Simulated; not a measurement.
# LaC2 (I4/mmm): electron–phonon coupling and resistivity, part 2 of 4

How good a conductor is LaC2 (I4/mmm) when only phonons scatter, and how much computing does the answer need?

DFT PBEsol, scalar-relativistic, plane waves, PAW.

So far. Step 3 (Relaxation): The largest force is now 0.0020 eV/Å and the largest stress component 0.0080 GPa. Step 4 (Tight relaxation): The largest force is now zero by symmetry and the largest stress component 5.9e-4 GPa, small enough for phonons. The relaxed cell has a = 3.892, c = 6.530 Å (conventional setting).

## 5. Lattice stability: q 2×2×2, k 6×6×6

Before any scattering is computed, the phonons show whether the structure is a minimum.

The input, input.yaml:

```yaml
crystal:
  lattice:
    - [-1.9458893432, 1.9458893432, 3.264882709]
    - [1.9458893432, -1.9458893432, 3.264882709]
    - [1.9458893432, 1.9458893432, -3.264882709]
  atoms:
    - { symbol: La, position: [0.0, 0.0, 0.0] }
    - { symbol: C, position: [0.4009399493, 0.4009399493, 0.0] }
    - { symbol: C, position: [0.5990600507, 0.5990600507, 0.0] }
kpoints:
  mp_grid: { grid: [6, 6, 6] }
hamiltonian:
  xc: pbesol
scf:
  occupations: { method: methfessel_paxton, width: 0.2 }
output:
  eigenvalues: true
phonons:
  method: dfpt
  qmesh: [2, 2, 2]
  temperatures: { t_max: 1000, t_step: 50 }
  qpath:
    path:
      - [[0.0, 0.0, 0.0], [0.0, 0.0, 0.5], [0.25, 0.25, 0.25], [0.0, 0.5, 0.0], [0.0, 0.0, 0.0], [0.5, 0.5, -0.5], [0.33880576, 0.66119424, -0.33880576]]
      - [[-0.33880576, 0.33880576, 0.33880576], [0.0, 0.0, 0.0]]
      - [[0.0, 0.0, 0.5], [-0.17761151, 0.17761151, 0.5]]
      - [[0.5, 0.5, -0.17761151], [0.5, 0.5, -0.5]]
    npoints: 10
```

On the command line:

```
> dft run input.yaml --threads 8 --pin off --max-ram 16384MiB --backend cpu --events-out ev --progress --plain --runs-dir out
```

Numbers of over 12 decimals in the logs are rounded to 6 here.

What it wrote:

```text
[...]
Crystal: 3 atoms, lattice volume = 49.450 Å³
Basis set: ecut = 420 eV, 967 PW (Γ), exchange–correlation on 60×60×60 points (8 copies of the dense FFT grid, shifted against one another)
Bands: 14, of which v1, the nominal top of the filled ones, is band 10 counted from 1 (9 counted from 0)
Symmetry: 16 space group operations
k-points: 30 of 216
[...]
SCF iter   1: F=—  HF=-6655.014250 eV  |F-HF|=—  |Δ(HF+E_count)|=         —  Δρ=5.67e-3  dr2=2.00e-2  ethr=1.77e-3  ⟨swp⟩=4.0  Hψ=1855  notcnv=0
[...]
SCF iter   9: F=-6655.009688 eV  HF=-6655.009688 eV  |F-HF|=2.73e-12  |Δ(HF+E_count)|=  1.82e-12  S|Δr|=    0.00e0  Δρ=4.87e-8  dr2=1.62e-12  ethr=1.00e-12  ⟨swp⟩=5.7  Hψ=1883  notcnv=0
SCF 1 converged in 9 iterations: F = -6655.009688 eV  dr2 = 1.62e-12
[...]
phonons: the bands overlap, so this run is a metal and interpolates without the dipole-dipole term. If the crystal is really an insulator or semiconductor, its LO-TO splitting is missing
NSCF: frozen V_eff on 30 k-points
[...]
DFPT response loops at q = (0, 0, 0) (fractional): preconditioner auto → Kerker (q_TF=auto, 2.326 Å⁻¹) (partly filled bands, converged f_vac=0.000); β = 1.00, the filter's whole step (`scf.mixing.beta` (0.50) is not read by the response loops under this deck's `scf.mixing.preconditioner`; to damp them name `kerker` or `kerker_dos`, under which they read `scf.mixing.beta`, and type it under 1.00, their step now; both keys bind the ground state too); Broyden in place of MSR1
[...]
SCF converged after 9 iterations
Stability not checked: this state was not tested for a lower state beside it, because cold or Methfessel-Paxton smearing, or corrected tetrahedra, fill the levels in a way that the test cannot read (fill_not_monotonic; see scf.lower_state_search)
Free energy (F): -6655.009688 eV
[...]
Internal energy: -6655.000583 eV  (E = F + TS)
E sigma→0 (E₀):  -6655.007412 eV
Entropy (-TS):   -0.009105 eV (-3.035 meV/atom)
Fermi energy:    10.649684 eV
[...]
--- Band table (eV; the first three rows and the last of 30) ---
  k-point 0: bands = [... 6 lower, 5.7844, 7.4778, 7.4778, 10.5018, 10.5018, 11.1659, 12.6360, 13.3058]
  k-point 1: bands = [... 6 lower, 5.7689, 6.5935, 7.4011, 9.6970, 11.5534, 12.0846, 13.0037, 13.1656]
  k-point 2: bands = [... 6 lower, 6.1648, 6.8653, 7.5060, 8.6721, 12.7568, 12.9074, 12.9988, 13.1049]
  k-point 29: bands = [... 6 lower, 7.3073, 7.3073, 7.9984, 9.8756, 13.0684, 13.1026, 13.1295, 13.1295]
--- Phonons (Γ-DFPT): 4 representative perturbations + reference (Σ response iterations 12) ---
  ASR residual: 3.430e-5 → 0.000e0 eV/Å²; symmetrization residual: 3.577e-7 eV/Å²
  ASR residual per site (eV/Å²): 9.24e-6 3.43e-5 3.43e-5
  Γ frequencies (cm⁻¹): 0.00 0.00 0.00 284.61 284.61 336.60 343.57 343.57 1641.25
--- Phonons (arbitrary-q DFPT): 4 irreducible q on the 2×2×2 mesh ---
  q = [0.0000, 0.0000, 0.0000] (star 1, of the zone-centre solve; hermiticity 1.16e-8, symmetrization 3.42e-15): -0.00 -0.00 0.00 284.61 284.61 336.60 343.57 343.57 1641.25
  q = [0.0000, 0.0000, -0.5000] (star 2, 4 solved perturbations in 228 linear systems a pass and spin channel, the states on 68 of 216 k-point pairs; hermiticity 7.22e-9, symmetrization 3.17e-15): 82.50 101.31 130.00 257.54 299.85 309.61 320.06 344.85 1611.20
  q = [0.0000, -0.5000, 0.0000] (star 4, 6 solved perturbations on 68 of 216 k-point pairs; hermiticity 4.80e-9, symmetrization 6.58e-15): 86.60 87.57 128.27 287.10 309.36 321.74 324.76 376.42 1572.99
[...]
sum rule: each row above includes the acoustic sum rule's correction from the zone centre's row sums; it moved no ω² by more than (0.88 cm⁻¹)²
  mesh force constants: q→R imaginary residual 3.52e-18; ASR residual 3.430e-5 → 0.000e0 eV/Å²; symmetrization residual 1.421e-14 eV/Å²
  interpolated dispersion: 94 rows × 9 modes
  density of states and harmonic sums: on the 18×18×22 q-mesh, interpolated from the force constants of a 2×2×2 supercell (no non-analytic term)
  largest difference from the sums on the solved wave vectors: F 7.56e-2 eV, S 1.02e-4 and C_V 2.69e-5 eV/K
  zero-point energy: 0.211825 eV/cell   skipped modes (ω ≤ 0): 133, of them read as no rigid motion or as one in doubt: 130 (6.987e-2 modes/cell left out, lowest -61.42 cm⁻¹)   left out of the sums: 7.81e-3 of the cell's modes: C_V's classical limit lies that fraction below 3 k_B per atom; for a crystal, a wire or a layer, F and S can be off by more, and a phonons.interpolated_qmesh denser along its periods is the remedy for the sampling
```

Wall time 9.8 s (8 threads of Arm Neoverse V2, shared host); peak memory 0.56 GiB; 66 s of CPU time.

In the SCF lines HF is the Harris–Foulkes energy and dr2 the Hartree energy of the density residual, in eV; the loop may stop once dr2 is under the threshold and the program's other checks hold. Hψ counts applications of the Hamiltonian.

Numbers from this step:

| Item | Value |
| --- | --- |
| zero point energy | 0.2118 eV/cell |
| share of imaginary modes in the plain interpolation between solved wavevectors | 0.0073 |
| highest frequency, solved or plainly interpolated | 1641 cm⁻¹ |

Solved on the 2×2×2 mesh alone; all other wavevectors are interpolated. Phonon branches along the path, in cm⁻¹:

```tsv
point	branch 1	branch 2	branch 3	branch 4	branch 5	branch 6	branch 7	branch 8	branch 9
Γ	0	0	0	285	285	337	344	344	1641
halfway	-33	64	107	273	283	294	355	370	1622
X	82	101	130	258	300	310	320	345	1611
halfway	106	116	126	265	296	313	339	359	1601
P	117	117	132	282	282	326	326	399	1590
halfway	103	105	131	284	296	325	326	386	1582
N	87	88	128	287	309	322	325	376	1573
halfway	61	71	90	281	297	306	337	378	1608
Γ	0	0	0	285	285	337	344	344	1641
halfway	46	46	121	269	269	307	307	394	1572
M	82	82	107	244	244	269	269	292	1542
halfway	86	90	98	231	261	269	279	312	1548
S	62	92	100	217	270	299	300	349	1567
jump to S0	62	92	100	217	270	299	300	349	1567
halfway	-61	73	92	258	278	306	346	384	1617
Γ	0	0	0	285	285	337	344	344	1641
jump to X	82	101	130	258	300	310	320	345	1611
halfway	79	106	125	258	297	301	309	355	1605
R	73	112	112	261	262	301	303	357	1589
jump to G	73	112	112	261	262	301	303	357	1589
halfway	89	91	98	231	268	271	286	325	1555
M	82	82	107	244	244	269	269	292	1542
```

The phonon branches as a text plot (rows in cm⁻¹; labels by their first letter):

```
   1606 |*******************************        *************
   1535 |                               ********             ****
   1464 |
   1393 |
   1322 |
   1251 |
   1180 |
   1109 |
   1038 |
    967 |
    896 |
    825 |
    754 |
    683 |
    612 |
    541 |
    470 |
    399 |  ****     **************    ***        ******
    328 |********************************************************
    257 |********************************************************
    186 |                                     ***
    115 |   ********************      ***************   *********
     44 |*********            ***** ******     **  ***** ****
    -27 |*****                     **            *******
         Γ        X  P      N      Γ       M  S|S     Γ|X R|G   M
```

Lowest modes at the softest wavevector of the mesh. The modes at q = (0.500, 0.500, 0.500) (shares of kinetic energy by element, %):

```tsv
mode	frequency (cm⁻¹)	La %	C %
1	82.5	94	6
2	82.5	94	6
3	107.0	95	5
4	243.7	0	100
5	243.7	0	100
6	269.2	6	94
```

Displacements in mode 1 (82.5 cm⁻¹), the largest set to 1, in the home cell:
```
La1  1.00  0.00  0.00
C2  -0.61  0.00  0.00
C3  -0.61  0.00  0.00
```

Displacements in mode 5 (243.7 cm⁻¹), the largest set to 1, in the home cell (x, y, z of the real part, then of the imaginary part):
```
La1  0.00  0.00  0.00  0.00  0.00  0.00
C2   0.38 -0.98  0.00 -0.46 -0.18  0.00
C3  -0.38  0.98  0.00  0.46  0.18  0.00
```

Among the solved wavevectors the lowest mode, translations apart, is 82.5 cm⁻¹, so these are real on this k mesh.

## 6. Resistivity: q 2×2×2, k 6×6×6, scattering 12×12×12

A first run on coarse meshes.

input.yaml, as its differences from that of step 5:

```diff
@@ -28 +28,6 @@
     npoints: 10
+  electrical_resistivity:
+    mesh: [12, 12, 12]
+    temperatures: [20.0, 50.0, 80.0, 100.0, 150.0, 200.0, 273.0, 300.0, 400.0, 500.0, 600.0, 800.0]
+  superconductivity: { mesh: [12, 12, 12], eliashberg_equations: false }
+  electron_occupations: "off"
```

What it wrote:

```text
[the first part of the log is left out]
  E_hartree    = 148.847390
  E_xc         = -232.617824
  E_vxc        = -264.305110  (∫ρ·V_xc dr)
  E_paw        = -5519.151082  (= ΣΔE_a)
  E_vpaw       = -78.255659  (= ΣTr[D̂ρ^β])
  E_aug_tail   = 0.000013  (compensation charges beyond the density's cutoff)
  E_ewald      = -1074.853427
  E_core_change = 0.211710  (= ΣΔE_core)
  E_smearing   = -0.009105  (= −TS)
  E_closure    = 0.000000  (closes the sum)
  Σ components = -6655.009688   (vs F -6655.009688, Δ=0.00e0)
--- Band table (eV; the first three rows and the last of 30) ---
  k-point 0: bands = ["-21.6724", "-5.1809", "-5.1809", "-5.0551", "-4.0936", "5.7358", "5.7844", "7.4778", "7.4778", "10.5018", "10.5018", "11.1659", "12.6360", "13.3058"]
  k-point 1: bands = ["-21.6369", "-5.8881", "-5.3165", "-5.1150", "-3.2868", "5.5569", "5.7689", "6.5935", "7.4011", "9.6970", "11.5534", "12.0846", "13.0037", "13.1656"]
  k-point 2: bands = ["-21.5671", "-6.1811", "-5.5766", "-5.2384", "-3.4166", "5.5231", "6.1648", "6.8653", "7.5060", "8.6721", "12.7568", "12.9074", "12.9988", "13.1049"]
  k-point 29: bands = ["-21.6012", "-5.8732", "-5.3587", "-5.3587", "-4.0106", "5.3098", "7.3073", "7.3073", "7.9984", "9.8756", "13.0684", "13.1026", "13.1295", "13.1295"]
--- Phonons (Γ-DFPT): 4 representative perturbations + reference (Σ response iterations 16) ---
  ASR residual: 1.375e-5 → 0.000e0 eV/Å²; symmetrization residual: 1.255e-7 eV/Å²
  ASR residual per site (eV/Å²): 1.19e-5 1.38e-5 1.38e-5
  Γ frequencies (cm⁻¹): 0.00 0.00 0.00 284.61 284.61 336.60 343.57 343.57 1641.25
--- Phonons (arbitrary-q DFPT): 4 irreducible q on the 2×2×2 mesh ---
  q = [0.0000, 0.0000, 0.0000] (star 1, of the zone-centre solve; hermiticity 4.07e-9, symmetrization 3.42e-15): -0.00 0.00 0.00 284.61 284.61 336.60 343.57 343.57 1641.25
  q = [0.0000, 0.0000, -0.5000] (star 2, 4 solved perturbations in 228 linear systems a pass and spin channel, the states on 68 of 216 k-point pairs; hermiticity 6.02e-10, symmetrization 2.78e-15): 82.50 101.31 130.00 257.54 299.85 309.61 320.06 344.85 1611.20
  q = [0.0000, -0.5000, 0.0000] (star 4, 6 solved perturbations on 68 of 216 k-point pairs; hermiticity 1.13e-9, symmetrization 3.46e-15): 86.60 87.57 128.27 287.10 309.36 321.74 324.76 376.42 1572.99
  q = [-0.5000, -0.5000, -0.5000] (star 1, 4 solved perturbations in 152 linear systems a pass and spin channel, the states on 46 of 216 k-point pairs; hermiticity 1.18e-9, symmetrization 1.18e-14): 82.49 82.49 106.97 243.70 243.70 269.19 269.19 291.99 1541.64
  sum rule: each row above includes the acoustic sum rule's correction from the zone centre's row sums; it moved no ω² by more than (0.56 cm⁻¹)²
  mesh force constants: q→R imaginary residual 3.52e-18; ASR residual 1.375e-5 → 0.000e0 eV/Å²; symmetrization residual 1.421e-14 eV/Å²
  interpolated dispersion: 94 rows × 9 modes
  density of states and harmonic sums: on the 18×18×22 q-mesh, interpolated from the force constants of a 2×2×2 supercell (no non-analytic term)
  largest difference from the sums on the solved wave vectors: F 7.56e-2 eV, S 1.02e-4 and C_V 2.69e-5 eV/K
  zero-point energy: 0.211825 eV/cell   skipped modes (ω ≤ 0): 133, of them read as no rigid motion or as one in doubt: 130 (6.987e-2 modes/cell left out, lowest -61.41 cm⁻¹)   left out of the sums: 7.81e-3 of the cell's modes: C_V's classical limit lies that fraction below 3 k_B per atom; for a crystal, a wire or a layer, F and S can be off by more, and a phonons.interpolated_qmesh denser along its periods is the remedy for the sampling
Error: electrical resistivity: the mode of lowest frequency at the wavevector [0.1667, -0.1667, 0.1667] is imaginary, -60.18 cm⁻¹ (written negative): every mode at the wavevectors of the force constants' own supercell is real, and this one is interpolated between them; take force constants of more repeats (phonons.supercell, under dfpt phonons.qmesh), or, with a block electrical_resistivity or superconductivity, name a file of force constants under which the crystal is stable (phonons.electron_phonon_force_constants)
The harmonic force constants that this run solved are whole in <dir>
```

Wall time 12 s (8 threads); peak memory 0.56 GiB.

The run ended with an error.

The program's message: “electrical resistivity: the mode of lowest frequency at the wavevector [0.1667, -0.1667, 0.1667] is imaginary, -60.18 cm⁻¹ (written negative): every mode at the wavevectors of the force constants' own …”

The run stops because a mode is imaginary on the scattering mesh, where no scattering rate is defined; denser k meshes, other smearings and, between solved wavevectors, finer q meshes show whether the instability is real.

[end of part 2 of 4]

[Logs are printed without paths, hosts, clocks, repeated set-up lines and the standing remarks that a program may print on its own settings, such as how far it seeks lower states.]

[Hosts, paths, dates, database ids (printed as entryN), source tags and the programs' standing remarks are cut or masked in the printed files.]
